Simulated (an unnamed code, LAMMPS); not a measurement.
# Hybrid functionals on rapidly quenched Mg20Al20Si59 (at. %) (108 atoms), part 2 of 2

What does exact exchange change in rapidly quenched Mg20Al20Si59 (at. %) (108 atoms)?

unnamed code; Kohn-Sham DFT, PBE, PAW (set soft_2), plane waves.

The cell: 22 Mg, 22 Al and 64 Si. The quench rate of 6 K/ps is many orders above laboratory rates. The starting topology of bonds comes from the classical model. Only the Γ point is sampled, in a cell whose shortest periodic width is 13 Å.

So far. Step 6 (Functional LDA): Forces differ from the reference by 44 meV/Å r.m.s., 9.0 % of their size; the pressure by -2.6 GPa. Step 7 (Functional PBEsol): Forces differ from the reference by 16 meV/Å r.m.s., 3.3 % of their size; the pressure by -1.6 GPa.

In doubt: the hybrid run may have settled on a false gap or state (step 4), so the values of those runs are not to be relied on; a hybrid run on one k-point (step 4), which bears on gaps, levels and energies.

## 9. What the reference run shows (continued)

The levels nearest the highest filled one (over half full), pooled over k-points and spins:

```tsv
level less the highest filled one (eV)	occupation
-0.165	2
-0.104	2
-0.0834	2.00
-0.0557	1.98
-0.0123	1.69
0	1.50
0.0375	0.697
0.0773	0.13
0.112	0.012
0.173	0
0.198	0
0.224	0
```

Valence density in the ac plane at fractional y = 0.121, with atoms of Mg and Al and Si within 0.2 Å of it. It is the smooth field of the valence electrons, not physical close to the nuclei.

Values in units of 1e0 e/Å³, 13 rows by 16 columns, each cell a mean:
```
0.1 0.1 0.1 0.2 0.2 0.2 0.4 0.3 0.3 0.1 0.0 0.0 0.0 0.1 0.1 0.1
0.1 0.1 0.1 0.2 0.2 0.2 0.1 0.1 0.1 0.0 0.0 0.0 0.1 0.1 0.2 0.2
0.1 0.1 0.2 0.2 0.1 0.2 0.1 0.1 0.1 0.1 0.1 0.1 0.2 0.2 0.2 0.2
0.1 0.2 0.1 0.2 0.2 0.2 0.1 0.2 0.1 0.1 0.1 0.2 0.3 0.3 0.2 0.1
0.3 0.2 0.2 0.2 0.2 0.2 0.1 0.1 0.1 0.1 0.1 0.1 0.3 0.3 0.2 0.2
0.3 0.3 0.1 0.2 0.2 0.1 0.1 0.1 0.4 2.1 0.1 0.1 0.2 0.2 0.2 0.3
0.3 0.3 0.3 0.2 0.2 0.1 0.1 0.1 1.4 9.6 0.4 0.1 0.3 0.3 0.2 0.2
0.2 0.4 0.4 0.3 0.3 0.3 0.1 0.1 0.1 0.1 0.1 0.1 0.2 0.2 0.1 0.1
0.2 0.3 0.2 0.3 0.2 0.3 0.2 0.1 0.2 0.2 0.1 0.1 0.1 0.2 0.1 0.1
0.2 0.2 0.1 0.2 0.3 0.2 0.1 0.2 0.4 0.3 0.1 0.1 0.2 0.1 0.2 0.2
0.2 0.2 0.1 0.1 0.1 0.0 0.1 0.1 0.2 0.3 0.3 0.3 0.3 0.2 0.1 0.2
0.2 0.1 0.1 0.1 0.1 0.1 0.1 0.2 0.2 0.2 0.3 0.3 0.2 0.1 0.0 0.1
0.1 0.2 0.2 0.1 0.1 0.2 0.3 0.3 0.4 0.2 0.1 0.1 0.1 0.0 0.1 0.1
```
Columns run along a (12.9 Å), rows up along c (12.9 Å). Atoms in or near the plane, at fractional coordinates: Mg at (0.58, 0.51), Al at (0.86, 0.29), Al at (0.11, 0.08), Al at (0.17, 0.72), Si at (0.46, 0.00), Si at (0.29, 0.33).

Electrostatic potential energy in the ac plane at fractional y = 0.121, with atoms of Mg and Al and Si within 0.2 Å of it. With pseudopotentials it is smooth inside the atoms' cores, unlike the true potential.

Ten even steps from '0' (-32 eV) to '9' (10 eV), each cell a mean:
```
999999998655675100379999999999999899
999999987544578656799999999999986678
899999998655789999999999999999864457
999999999888899999999999999999875557
999988889999888899999999999998888788
999865557898655689998899999754578999
999746755887555578998899998300058999
999855556898655689999999998400168999
678887778999888899999999999866789987
015899999999999999988889999999999862
015899999889999999852147999988899861
567899998889999998720016899865689987
987667899999999999852247899865689999
985104789888999999988889999988899999
985214787423689999999999999999889999
998778885000179999999999999987556799
999999986100379998767899999975675589
989999998766899997535789999975665689
999999999999999998766899988887656899
998889999999999999988888754578999999
986556899999999999987677743479999999
865775689999999988886567877789999999
975665689999998534688778999999999999
987667899888885000278999999999999999
```
Columns run along a (12.9 Å; values clipped at the 3rd and 97th percentile), rows up along c (12.9 Å). Atoms in or near the plane, at fractional coordinates: Mg at (0.58, 0.51), Al at (0.86, 0.29), Al at (0.11, 0.08), Al at (0.17, 0.72), Si at (0.46, 0.00), Si at (0.29, 0.33).

Mean Löwdin charges: Al -0.10, Mg +1.34, Si -0.30 e (they miss 1.5 % of the electrons, so they add up to more than the cell's charge). Within 0.4 eV of the Fermi level the largest share is Si p (63 % of the projected weight).

## 10. Structure statistics

These statistics describe the geometry on which the runs were made.

Density 2.29 g/cm³, 19.67 Å³ an atom.

g(r), total and by pair (bins of 0.2 Å):

```tsv
r (Å)	total	Si-Si	Si-Al	Si-Mg	Al-Al	Al-Mg	Mg-Mg
2.10	0.03	0.00	0.13	0.00	0.00	0.00	0.00
2.30	0.21	0.00	0.86	0.00	0.00	0.00	0.00
2.50	0.79	1.03	1.66	0.09	0.00	0.00	0.00
2.70	2.73	3.50	3.03	2.16	6.04	0.00	0.00
2.90	2.79	2.29	1.76	4.78	6.70	1.64	0.00
3.10	1.60	0.70	0.38	3.23	1.44	4.42	1.49
3.30	0.63	0.87	0.33	0.56	0.65	0.66	0.63
3.50	0.40	0.60	0.19	0.44	0.27	0.00	0.57
3.70	0.78	1.03	0.70	0.61	1.02	0.26	1.00
3.90	0.65	0.71	0.51	0.75	1.84	0.12	0.22
4.10	0.89	0.94	0.75	0.94	1.68	0.52	0.84
4.30	0.83	0.69	0.81	0.91	1.88	0.56	1.16
4.50	0.70	0.75	0.45	0.72	0.87	0.53	1.92
4.70	1.16	1.06	1.17	1.14	2.05	0.71	2.21
4.90	1.15	1.14	1.08	0.92	1.90	0.94	2.63
5.10	1.17	1.29	0.96	1.01	0.93	1.40	2.16
5.30	1.11	1.17	1.29	0.89	1.11	1.30	0.62
5.50	1.25	1.33	1.15	1.21	1.04	1.79	0.46
5.70	1.04	1.03	1.07	1.11	0.43	1.18	0.95
5.90	0.92	0.94	0.84	0.90	1.01	1.06	1.01
6.10	0.92	1.07	1.04	0.76	0.74	0.69	0.38
6.30	0.86	0.95	0.81	0.90	0.88	0.71	0.44
```

Local excerpt of 9 atoms (numbers count through the whole input) about Al42, which bears the longest force; x, y, z are measured from there.

```tsv
atom	x	y	z	distance (Å)	Löwdin charge (e)	Fx	Fy	Fz (eV/Å)
Al42	0.00	0.00	0.00	0.00	-0.12	-3.09	-0.79	-1.16
Si80	2.05	0.27	0.63	2.17	-0.11	2.56	0.77	0.41
Si78	-1.36	0.22	2.21	2.60	-0.22	-0.06	-0.28	0.31
Si96	-0.84	2.51	0.16	2.65	-0.29	-0.04	-0.05	-0.40
Si69	-0.75	-2.52	0.64	2.70	-0.38	-0.08	0.12	-0.44
Al28	-2.67	0.54	0.27	2.74	-0.31	0.57	0.93	-2.35
Mg16	0.21	0.19	-2.85	2.87	1.20	0.27	0.20	-0.15
Al29	0.59	1.57	2.35	2.89	0.01	1.25	0.68	-0.10
Al27	1.78	-2.28	-0.05	2.90	-0.19	0.09	-0.25	0.05
```

## 11. Results

```yaml
free_energy_per_atom: -877.7664 eV/atom
pressure: -3.371 GPa
r_m_s_force_component: 0.4903 eV/Å
wall_time_of_the_5_dft_runs: 24 min
```

What this shows: Changes of model move the forces as follows: functional PBEsol (3.3 %), functional LDA (9.0 %) and functional r2SCAN (500 eV) (15 %). The doubt told above concerns functional HSE06 (12 %).

Counting bands leaves a spacing of only 0.038 eV (at Γ alone), which the smearing bridges: 4 levels are partly filled by over 2 %, so a gap, if any, is small at this level.

**Limits.** The geometry was minimised with a classical potential after classical dynamics and isn't relaxed at this level: its force components are 0.49 eV/Å r.m.s. The pressure of -3.4 GPa belongs to a cell and atoms that aren't relaxed at this level.

Measured cost of this study's runs, whether or not they are used above (Mg11Al11Si32, 108 atoms), on shared hosts:

| program | run | level | k-mesh | cutoff | hardware | wall time |
| --- | --- | --- | --- | --- | --- | --- |
| unnamed code | SCF and DOS | PBE | 1×1×1 | 420 eV | 4 threads of Arm Neoverse V1 | 42 s |
| unnamed code | SCF and DOS | HSE06 | 1×1×1 | 420 eV | 4 threads of Arm Neoverse V1 | 20 min |
| unnamed code | SCF and DOS | r2SCAN | 1×1×1 | 500 eV | 4 threads of Arm Neoverse V1 | 1.9 min |
| unnamed code | SCF and DOS | LDA | 1×1×1 | 420 eV | 4 threads of Arm Neoverse V1 | 40 s |
| unnamed code | SCF and DOS | PBEsol | 1×1×1 | 420 eV | 4 threads of Arm Neoverse V1 | 40 s |

[Logs are printed without paths, hosts, clocks, repeated set-up lines and the standing remarks that a program may print on its own settings, such as how far it seeks lower states.]

[Hosts, paths, dates, database ids (printed as entryN), source tags and the programs' standing remarks are cut or masked in the printed files.]
